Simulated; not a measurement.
## A ladder of settings on generalised stacking fault on (110) of a KCl-RbCl solid solution (80 atoms)

One fixed geometry of generalised stacking fault on (110) of a KCl-RbCl solid solution (80 atoms) is solved on a ladder of settings. A setting counts as converged where the r.m.s. difference of forces stays under 1 % of the r.m.s. force.

Main program and level: unnamed code; Kohn-Sham DFT, PBE, PAW (set soft_2), plane waves.

This is a report of a sequence of runs, with most program output left out.

## 1. Set-up

The cell holds 80 atoms: 13 Rb, 40 Cl and 27 K. Cell: a = 7.339 Å, b = 10.379 Å, c = 26.113 Å, α = 90.0°, β = 86.0°, γ = 90.0°. It derives from KCl and RbCl. CsCl-type KCl lattice (a = 3.6697 Å, the value set for the mixture), cell with z along [110], 2 x 2 x 5 periods; the third cell vector is tilted by 0.500 of [001] and lengthened by 0.1 Å, so the cell holds one fault; displaced by a Gaussian of 0.01 Å; 13 of 40 K sites given to Rb at random (lattice constant by Vegard's rule between KCl and RbCl).

Limits known from the start: The host structure and its lattice constant were typed by rule, without a check against the phase diagram.

## 2. Plane-wave single point

This run is the reference for what follows, at a cutoff of 420 eV.

input.yaml reads:

```yaml
crystal:
  lattice:
    - [7.3394, 0.0, 0.0]
    - [0.0, 10.37948, 0.0]
    - [1.83485, 0.0, 26.0487]
  atoms:
    - { symbol: Rb, position: [0.75024, 0.00092, 0.99566] }
    - { symbol: Cl, position: [0.22457, 0.00062, 0.09925] }
    - { symbol: K, position: [0.25159, 0.99894, 0.99608] }
    - { symbol: Cl, position: [0.72647, 0.9991, 0.09992] }
    - { symbol: K, position: [0.74869, 0.49869, 0.99572] }
    - { symbol: Cl, position: [0.22666, 0.49817, 0.09923] }
    - { symbol: K, position: [0.24853, 0.49943, 0.99551] }
    - { symbol: Cl, position: [0.72815, 0.49891, 0.09929] }
[... 68 atom lines left out ...]
    - { symbol: K, position: [0.77702, 0.74971, 0.89558] }
    - { symbol: Cl, position: [7.0e-05, 0.74949, 0.99572] }
    - { symbol: Rb, position: [0.27753, 0.75033, 0.89632] }
    - { symbol: Cl, position: [0.50337, 0.75161, 0.99571] }
kpoints:
  mp_grid: { grid: [2, 1, 1] }
hamiltonian:
  xc: pbe
scf:
  occupations: { method: fermi_dirac, width: 0.025 }
output:
  forces: true
  stress: true
  populations: true
  dos:
    method: { smearing: { sigma: 0.08 } }
    de: 0.1
    projected: { site_lists: { Cl: [Cl], K: [K], Rb: [Rb] } }
  eigenvalues: true
  write_density: true
  write_potential: true
  volumetric_format: npy
```

Command:

```bash
> dft run input.yaml --threads 8 --pin off --max-ram 15872MiB --backend cpu --events-out ev --progress --plain --runs-dir out
```

Run time: 43 s. Hardware: 8 threads of Arm Neoverse V2, shared host; peak memory 6.8 GiB; 5.4 min of CPU time.

The run gave:

| Quantity | Value |
| --- | --- |
| free energy | -127320.1206 eV |
| free energy per atom | -1591.5015 eV/atom |
| SCF cycles | 7 |
| pressure | 5.484 GPa |
| r.m.s. force component | 0.2741 eV/Å |
| longest force | 1.581 eV/Å |
| Fermi energy | 6.424 eV |
| gap (highest filled to lowest empty level) | 5.502 eV |
| spilling of the projection | 0.004386 |

The r.m.s. force component of 0.27 eV/Å and the pressure of 5.5 GPa set the scale for the differences below.

## 3. Functional LDA

LDA has no gradient correction and tends to overbind.

This step: Kohn-Sham DFT, LDA, PAW (set soft_2), plane waves.

input.yaml, the sections that differ from step 2:

```yaml
hamiltonian:
  xc: lda
output:
  forces: true
  stress: true
  populations: intrinsic
  dos:
    method: { smearing: { sigma: 0.08 } }
    de: 0.1
    projected: { site_lists: { Cl: [Cl], K: [K], Rb: [Rb] } }
  eigenvalues: true
# crystal, kpoints, scf: as in step 2
```

The job ended after 40 s (8 threads; peak memory 6.6 GiB).

Forces differ from the reference by 22 meV/Å r.m.s., 8.0 % of their size; the pressure by -4.4 GPa and the gap by -0.45 eV.

## 4. Functional RPBE

This functional strengthens the gradient correction of exchange, which tends to weaken binding against PBE.

This step: Kohn-Sham DFT, RPBE, PAW (set soft_2), plane waves.

Edit input.yaml of step 3 so:

```diff
@@ -10,3 +10,3 @@
 hamiltonian:
-  xc: lda
+  xc: rpbe
 scf:
@@ -16,3 +16,3 @@
   stress: true
-  populations: intrinsic
+  populations: true
   dos:
```

Wall time 41 s (8 threads); peak memory 6.8 GiB; 5.3 min of CPU time.

Forces differ from the reference by 6.2 meV/Å r.m.s., 2.3 % of their size; the pressure by +2.4 GPa and the gap by +0.33 eV.

## 5. K-mesh 3×2×2

Large cells are often run on few k-points; this run checks whether the reference had enough.

This step: Kohn-Sham DFT, PBE, PAW (set soft_2), plane waves.

Edit input.yaml of step 4 so:

```diff
@@ -8,5 +8,5 @@
 kpoints:
-  mp_grid: { grid: [2, 1, 1] }
+  mp_grid: { grid: [3, 2, 2] }
 hamiltonian:
-  xc: rpbe
+  xc: pbe
 scf:
```

Run time: 3.7 min. Hardware: 8 threads; peak memory 11 GiB.

The program notes that it cut back its work space to fit the memory limit.

Forces differ from the reference by 0.81 meV/Å r.m.s., 0.29 % of their size, well within a tolerance of 1 %; the energy by -1.4 meV/atom, the pressure by -0.031 GPa and the gap by -0.0066 eV. It took 3.7 min and 7 cycles; the reference's time can't be set against it, since the two runs asked for unlike analyses.

## 6. RPW86 exchange with PBE correlation+rVV10

The model changes to rPW86 exchange with PBE correlation+rVV10: the semilocal functional is swapped along with the treatment of dispersion, so the differences belong to both.

This step: Kohn-Sham DFT, rPW86 exchange with PBE correlation+rVV10, PAW (set soft_2), plane waves.

Edit input.yaml of step 5 so:

```diff
@@ -8,5 +8,6 @@
 kpoints:
-  mp_grid: { grid: [3, 2, 2] }
+  mp_grid: { grid: [2, 1, 1] }
 hamiltonian:
-  xc: pbe
+  xc: { exchange: rpw86, correlation: pbe }
+  dispersion: rvv10
 scf:
```

It took 46 s on 8 threads; peak memory 7.5 GiB.

Keys that differ from the reference: hamiltonian.dispersion = "rvv10", hamiltonian.xc removed, hamiltonian.xc.correlation = "pbe" and hamiltonian.xc.exchange = "rpw86".

Forces differ from the reference by 20 meV/Å r.m.s., 7.2 % of their size; the pressure by -1.4 GPa and the gap by -0.31 eV.

## 7. Another try, on a changed input

A doubtful change is made on purpose, to see how the program answers.

This step: Kohn-Sham DFT, PBE, PAW (set soft_2), localised support functions (normal).

input.yaml, the sections that differ from step 6:

```yaml
hamiltonian:
  xc: pbe
scf:
  occupations: { method: fermi_dirac, width: 0.025 }
  eigensolver: { kind: { support_functions: { accuracy: normal } } }
  mixing: { beta: 0.2 }
  max_iter: 100
output:
  forces: true
# crystal, kpoints: as in step 6
```

The job ended after 0.01 s (8 threads; peak memory 0.17 GiB).

The run ended with an error.

The program's message: “Error: YAML parse error: error: line 93 column 47: unknown variant `normal`, expected one of low, medium, high”

The fault in the input: an unknown accuracy word (support_functions.accuracy = "normal"). The fix is to type low, medium or high.

## 8. With basis.ecutwfc = "800 eV"

Changed here: basis.ecutwfc = "800 eV".

This step: Kohn-Sham DFT, PBE, PAW (set soft_2), plane waves.

input.yaml, the sections that differ from step 7:

```yaml
scf:
  occupations: { method: fermi_dirac, width: 0.025 }
output:
  forces: true
  stress: true
  populations: true
  dos:
    method: { smearing: { sigma: 0.08 } }
    de: 0.1
    projected: { site_lists: { Cl: [Cl], K: [K], Rb: [Rb] } }
  eigenvalues: true
basis:
  ecutwfc: "800 eV"
# crystal, kpoints, hamiltonian: as in step 7
```

Wall time 1.9 min (8 threads); peak memory 11 GiB.

Forces differ from the reference by 0.02 meV/Å r.m.s., 0.0073 % of their size, well within a tolerance of 1 %; the energy by -0.10 meV/atom. It took 1.9 min and 7 cycles; the reference's time can't be set against it, since the two runs asked for unlike analyses.

## 9. Cost against change

Each row is set against the plane-wave reference (Kohn-Sham DFT, PBE, PAW (set soft_2), plane waves; r.m.s. force component 0.274 eV/Å). Energies are set beside the reference only for runs with its functional, potentials and electron count. Times are for 8 threads of Arm Neoverse V2, shared host. The reference's time includes grids, which some other runs skip.

| run | Δ force, r.m.s. (meV/Å) | share of r.m.s. force (%) | Δ energy (meV/atom) | Δ pressure (GPa) | Δ gap (eV) | cycles | time | host memory (GiB) |
| --- | --- | --- | --- | --- | --- | --- | --- | --- |
| reference | - | - | - | - | - | 7 | 43 s | 6.8 |
| functional LDA | 22.0 | 8.01 | - | -4.40 | -0.448 | 7 | 40 s | 6.6 |
| functional RPBE | 6.22 | 2.27 | - | 2.43 | 0.328 | 7 | 41 s | 6.8 |
| k-mesh 3×2×2 | 0.807 | 0.294 | -1.35 | -0.0307 | -0.0066 | 7 | 3.7 min | 11 |
| rPW86 exchange with PBE correlation+rVV10 | 19.6 | 7.15 | - | -1.44 | -0.309 | 7 | 46 s | 7.5 |
| basis.ecutwfc = "800 eV" | 0.02 | 0.0073 | -0.101 | -7.0e-4 | -3.0e-4 | 7 | 1.9 min | 11 |

## 10. What the reference run shows

The comparisons rest on this run, so its electronic structure is set out here.

Neighbours are counted within 3.62 Å (Cl-K), 3.62 Å (Cl-Rb).

Length of the force by element and coordination:

| element | coordination | atoms | mean length of the force (eV/Å) | spread | least | most |
| --- | --- | --- | --- | --- | --- | --- |
| Cl | all | 40 | 0.368 | 0.308 | 0.123 | 1.58 |
| Cl | 7 | 8 | 0.905 | 0.312 | 0.606 | 1.58 |
| Cl | 8 | 32 | 0.234 | 0.067 | 0.123 | 0.358 |
| K | all | 27 | 0.239 | 0.363 | 0.0072 | 1.03 |
| K | 7 | 6 | 0.915 | 0.0674 | 0.826 | 1.03 |
| K | 8 | 21 | 0.0455 | 0.0209 | 0.0072 | 0.089 |
| Rb | all | 13 | 0.251 | 0.471 | 0.0237 | 1.46 |
| Rb | 7 | 2 | 1.35 | 0.112 | 1.24 | 1.46 |
| Rb | 8 | 11 | 0.0513 | 0.0174 | 0.0237 | 0.0768 |

Löwdin charges by element and coordination (they lack the spilled electrons, 0.035 e an atom on average):

| element | coordination | atoms | mean charge (e) | spread | least | most |
| --- | --- | --- | --- | --- | --- | --- |
| Cl | all | 40 | -0.699 | 8.0e-4 | -0.701 | -0.698 |
| Cl | 7 | 8 | -0.699 | 0.001 | -0.701 | -0.698 |
| Cl | 8 | 32 | -0.699 | 6.0e-4 | -0.701 | -0.698 |
| K | all | 27 | 0.756 | 0.0066 | 0.742 | 0.767 |
| K | 7 | 6 | 0.762 | 0.0045 | 0.754 | 0.767 |
| K | 8 | 21 | 0.754 | 0.0062 | 0.742 | 0.763 |
| Rb | all | 13 | 0.797 | 0.0058 | 0.787 | 0.807 |
| Rb | 7 | 2 | 0.805 | 0.0018 | 0.803 | 0.807 |
| Rb | 8 | 11 | 0.796 | 0.0051 | 0.787 | 0.804 |

States in the cell by windows of 1 eV, zero at the Fermi level; the larger projections on atomic orbitals stand beside the total:

| from (eV) | to (eV) | total | Cl p | Rb p | K p |
| --- | --- | --- | --- | --- | --- |
| -14 | -13 | 98.4 | 0.5 | 0.1 | 91.8 |
| -13 | -12 | 0.0 | 0.0 | 0.0 | 0.0 |
| -12 | -11 | 42.4 | 1.1 | 40.4 | 0.1 |
| -11 | -10 | 35.6 | 0.6 | 34.2 | 0.1 |
| -10 | -5 | 0.0 | 0.0 | 0.0 | 0.0 |
| -5 | -4 | 66.8 | 61.7 | 0.5 | 0.5 |
| -4 | -3 | 137.9 | 132.3 | 1.3 | 0.8 |
| -3 | -2 | 35.3 | 34.8 | 0.1 | 0.1 |
| -2 | 2 | 0.0 | 0.0 | 0.0 | 0.0 |
| 2 | 3 | 1.0 | 0.0 | 0.0 | 0.0 |
| 3 | 4 | 13.4 | 0.1 | 0.0 | 0.0 |
| 4 | 5 | 59.5 | 1.4 | 0.1 | 0.1 |

The curve was stored every 0.100 eV, coarse against its broadening of 0.08 eV, so these counts are rough.

Between -26 and -14 eV lie 144 more states.

The stored curve holds about 560 of the 640 electrons; the rest, give or take the few that broadening carries across the Fermi level, lie in deeper levels below its range.

The levels nearest the highest filled one (over half full), pooled over k-points and spins:

| level less the highest filled one (eV) | occupation |
| --- | --- |
| -0.104 | 2 |
| -0.0862 | 2 |
| -0.0367 | 2 |
| -0.036 | 2 |
| -0.0144 | 2 |
| 0 | 2 |
| 5.50 | 0 |
| 5.95 | 0 |
| 6.07 | 0 |
| 6.17 | 0 |
| 6.26 | 0 |
| 6.30 | 0 |

Valence density in the ca plane at fractional y = 0.000, with atoms of Rb and Cl and K within 0.2 Å of it. It is the smooth field of the valence electrons, not physical close to the nuclei.

Ten even steps from '0' (0.0 e/Å³) to '9' (4.2 e/Å³), each cell a mean:
```
44420000000000221000012110000000001333310000
43430000000002686200000000001220000122100000
44430000000003898400000000015762000000000012
34310000000002698300000000027995100000000134
11100001110000344100000000016984000000000243
00000013321000000000011100002441000000000144
00000023232000000000123310000000000011000023
00000023033100000000232330000000001233100001
00000013332000000000231231000000001323310000
22100001211000000000133320000000002312310000
44420000000000232000012210000000001333210000
43430000000002686200000000001220000122100000
43430000000003899400000000015862000000000012
34310000000002698300000000027994100000000147
11100001110000243100000000016984000000000169
00000013321000000000011100002441000000000158
00000023232000000000123310000000000011000014
00000023033100000000232331000000001233100000
00000013332000000000231231000000001323310000
22100001221000000000133320000000001311310000
```
Columns run along c (16.0 Å, from fractional 0.39 to 1.00 of the cell), rows up along a (7.3 Å). Atoms in or near the plane, at fractional coordinates: Rb at (0.00, 0.75), K at (0.00, 0.25), Rb at (0.40, 0.90), Cl at (0.50, 0.13), Rb at (0.40, 0.40), Cl at (0.50, 0.63), K at (0.60, 0.85), Cl at (0.70, 0.08), K at (0.60, 0.35), Cl at (0.70, 0.57), K at (0.80, 0.80), Cl at (0.90, 0.03), K at (0.80, 0.30), Cl at (0.90, 0.53).

Electrostatic potential energy in the ca plane at fractional y = 0.000, with atoms of Rb and Cl and K within 0.2 Å of it. With pseudopotentials it is smooth inside the atoms' cores, unlike the true potential.

Values in eV, 11 rows by 16 columns, each cell a mean:
```
 10   5 -40 -30   7   9   8  -9 -15   7   3   6   4  -2   7 -10
  8   6 -36 -31   7  10   8 -22 -35   5  10   9  -9 -34   2   9
-20   6  -2  -1   7   1   7  -6 -16   6   9   9  -8 -36   0   9
-44   3   7   7   0 -40  -2   7   6   7 -15   0   5  -3   6   4
-14   7   5   6   2 -38  -3   8   7   5 -41 -16   8   7   8 -25
  9   6 -24 -15   7   2   7   1  -1   7 -16  -3   7   5   8 -25
 10   5 -42 -36   7  10   8 -19 -30   5   9   8  -2 -17   5   4
  0   7 -19 -17   7   8   8 -15 -30   5  10   9 -12 -40   0   9
-38   5   5   5   4 -20   4   4   0   7   2   7  -1 -20   4   9
-34   5   7   7  -1 -45  -5   8   7   6 -35 -11   7   5   8  -8
  3   7  -4   0   6 -17   3   6   6   7 -34 -13   8   7   8 -31
```
Columns run along c (16.0 Å, from fractional 0.29 to 0.90 of the cell; values clipped at the 3rd and 97th percentile), rows up along a (7.3 Å). Atoms in or near the plane, at fractional coordinates: Cl at (0.30, 0.18), Cl at (0.30, 0.68), Rb at (0.40, 0.90), Cl at (0.50, 0.13), Rb at (0.40, 0.40), Cl at (0.50, 0.63), K at (0.60, 0.85), Cl at (0.70, 0.08), K at (0.60, 0.35), Cl at (0.70, 0.57), K at (0.80, 0.80), Cl at (0.90, 0.03), K at (0.80, 0.30), Cl at (0.90, 0.53).

Forces differ by site in this geometry: Cl atoms with 7 neighbours bear 0.90 eV/Å on average, against 0.23 eV/Å for those with 8. Mean Löwdin charges: Cl -0.70, K +0.76, Rb +0.80 e (they miss 0.44 % of the electrons, so they add up to more than the cell's charge).

## 11. Local order

These statistics describe the geometry on which the runs were made.

Density 3.00 g/cm³, 24.80 Å³ an atom.

g(r), total and by pair (bins of 0.2 Å):

| r (Å) | total | Cl-Cl | Cl-K | Cl-Rb | K-K | K-Rb | Rb-Rb |
| --- | --- | --- | --- | --- | --- | --- | --- |
| 2.60 | 0.17 | 0.00 | 0.41 | 0.21 | 0.00 | 0.00 | 0.00 |
| 2.80 | 0.10 | 0.00 | 0.20 | 0.20 | 0.00 | 0.00 | 0.00 |
| 3.00 | 0.00 | 0.00 | 0.00 | 0.00 | 0.00 | 0.00 | 0.00 |
| 3.20 | 7.42 | 0.00 | 14.78 | 15.02 | 0.00 | 0.00 | 0.00 |
| 3.40 | 0.00 | 0.00 | 0.00 | 0.00 | 0.00 | 0.00 | 0.00 |
| 3.60 | 4.05 | 8.05 | 0.00 | 0.00 | 7.90 | 8.50 | 7.60 |
| 3.80 | 0.05 | 0.14 | 0.00 | 0.00 | 0.00 | 0.16 | 0.00 |
| 4.00 | 0.00 | 0.00 | 0.00 | 0.00 | 0.00 | 0.00 | 0.00 |
| 4.20 | 0.45 | 0.91 | 0.00 | 0.00 | 1.12 | 0.78 | 0.54 |
| 4.40 | 0.00 | 0.00 | 0.00 | 0.00 | 0.00 | 0.00 | 0.00 |
| 4.60 | 0.19 | 0.00 | 0.42 | 0.29 | 0.00 | 0.00 | 0.00 |
| 4.80 | 0.00 | 0.00 | 0.00 | 0.00 | 0.00 | 0.00 | 0.00 |
| 5.00 | 0.00 | 0.00 | 0.00 | 0.00 | 0.00 | 0.00 | 0.00 |
| 5.20 | 3.96 | 7.94 | 0.00 | 0.00 | 7.66 | 8.21 | 8.02 |
| 5.40 | 0.00 | 0.00 | 0.00 | 0.00 | 0.00 | 0.00 | 0.00 |
| 5.60 | 0.25 | 0.50 | 0.00 | 0.00 | 0.62 | 0.43 | 0.30 |
| 5.80 | 0.30 | 0.00 | 0.66 | 0.49 | 0.00 | 0.00 | 0.00 |
| 6.00 | 4.74 | 0.00 | 9.10 | 10.24 | 0.00 | 0.00 | 0.00 |
| 6.20 | 0.95 | 0.00 | 2.12 | 1.46 | 0.00 | 0.00 | 0.00 |
| 6.40 | 1.76 | 3.52 | 0.00 | 0.00 | 2.90 | 4.67 | 1.39 |
| 6.60 | 0.18 | 0.36 | 0.00 | 0.00 | 0.44 | 0.30 | 0.21 |
| 6.80 | 0.07 | 0.00 | 0.17 | 0.10 | 0.00 | 0.00 | 0.00 |
| 7.00 | 0.42 | 0.00 | 0.93 | 0.66 | 0.00 | 0.00 | 0.00 |
| 7.20 | 0.00 | 0.02 | 0.00 | 0.00 | 0.00 | 0.00 | 0.00 |
| 7.40 | 0.95 | 1.89 | 0.00 | 0.00 | 2.21 | 1.17 | 3.65 |
| 7.60 | 0.41 | 0.81 | 0.00 | 0.00 | 1.00 | 0.69 | 0.48 |
| 7.80 | 0.14 | 0.00 | 0.27 | 0.27 | 0.00 | 0.00 | 0.00 |

Bonds by pair of elements; cutoffs follow the first minimum of g(r), held within bounds set by covalent radii, and pairs that aren't listed don't count as bonded:

| pair A-B | cutoff (Å) | bonds | mean length (Å) | spread (Å) | shortest (Å) | B about A | A about B |
| --- | --- | --- | --- | --- | --- | --- | --- |
| Cl-K | 3.62 | 210 | 3.16 | 0.082 | 2.68 | 5.25 | 7.78 |
| Cl-Rb | 3.62 | 102 | 3.17 | 0.068 | 2.69 | 2.55 | 7.85 |

How many atoms have how many bonded neighbours:

| element | mean | 7 | 8 |
| --- | --- | --- | --- |
| Cl | 7.8 | 8 | 32 |
| K | 7.78 | 6 | 21 |
| Rb | 7.85 | 2 | 11 |

First main peaks of g(r), for some of the pairs, lie near 3.67 Å (Cl-Cl), 3.18 Å (Cl-K), 3.18 Å (Cl-Rb), 3.67 Å (K-K), 3.67 Å (K-Rb) and 3.68 Å (Rb-Rb). Counting bonds as in the table, 80 % of Cl atoms have 8, 78 % of K atoms have 8 and 85 % of Rb atoms have 8 bonded neighbours.

Local excerpt of 8 atoms (numbers count through the whole input) about Cl6, which has 7 bonded neighbours where the commonest count for Cl is 8; x, y, z are measured from there.

| atom | x | y | z | distance (Å) | bonds | Löwdin charge (e) | Fx | Fy | Fz (eV/Å) |
| --- | --- | --- | --- | --- | --- | --- | --- | --- | --- |
| Cl6 | 0.00 | 0.00 | 0.00 | 0.00 | 7 | -0.70 | -0.07 | 0.20 | 0.73 |
| K7 | -0.03 | 0.01 | -2.70 | 2.70 | 7 | 0.76 | 0.01 | 0.02 | -0.85 |
| K9 | -1.84 | -2.57 | -0.01 | 3.16 | 7 | 0.76 | 0.00 | -0.01 | 1.03 |
| Rb11 | 1.82 | -2.58 | 0.00 | 3.16 | 7 | 0.80 | 0.03 | 0.01 | 1.46 |
| K23 | 1.82 | 0.04 | 2.58 | 3.16 | 8 | 0.76 | 0.01 | -0.05 | 0.02 |
| K17 | -1.86 | 2.59 | 0.01 | 3.19 | 7 | 0.77 | 0.04 | 0.01 | 0.82 |
| K21 | -1.85 | 0.04 | 2.61 | 3.20 | 8 | 0.76 | 0.01 | -0.09 | -0.01 |
| K19 | 1.83 | 2.63 | -0.01 | 3.21 | 7 | 0.76 | -0.03 | -0.05 | 0.96 |

The column of bonds counts only the pairs Cl-K within 3.62 Å, Cl-Rb within 3.62 Å; other neighbours, such as metal atoms beside each other in a compound, aren't counted, and periodic images can show an atom twice.

## 12. What came out

- free energy per atom: -1591.5015 eV/atom
- density: 3 g/cm³
- pressure: 5.484 GPa
- r.m.s. force component: 0.2741 eV/Å
- gap (highest filled to lowest empty level): 5.502 eV
- wall time of the 6 DFT runs: 8.5 min

What this shows: Tightening the reference moves its forces by 0.0073 % with a cutoff of 800 eV and 0.29 % with the k-mesh 3×2×2, within the tolerance. Among the changes of functional, dispersion, potentials or spin set against this reference, functional LDA moves the forces most, by 22 meV/Å r.m.s. (8.0 %).

The highest filled and lowest empty levels differ by 5.50 eV (on the run's k-points); a semilocal functional tends to put such gaps too low. Forces differ by site in this geometry: Cl atoms with 7 neighbours bear 0.90 eV/Å on average, against 0.23 eV/Å for those with 8. Counting bonds as in the table, 80 % of Cl atoms have 8, 78 % of K atoms have 8 and 85 % of Rb atoms have 8 bonded neighbours.

Caveats: The geometry was built by rule, was displaced at random and isn't relaxed at this level: its force components are 0.27 eV/Å r.m.s. The pressure of 5.5 GPa shows the cell to be compressed for this functional.

[Logs are printed without paths, hosts, clocks, repeated set-up lines and the standing remarks that a program may print on its own settings, such as how far it seeks lower states.]

[Hosts, paths, dates, database ids (printed as entryN), source tags and the programs' standing remarks are cut or masked in the printed files.]
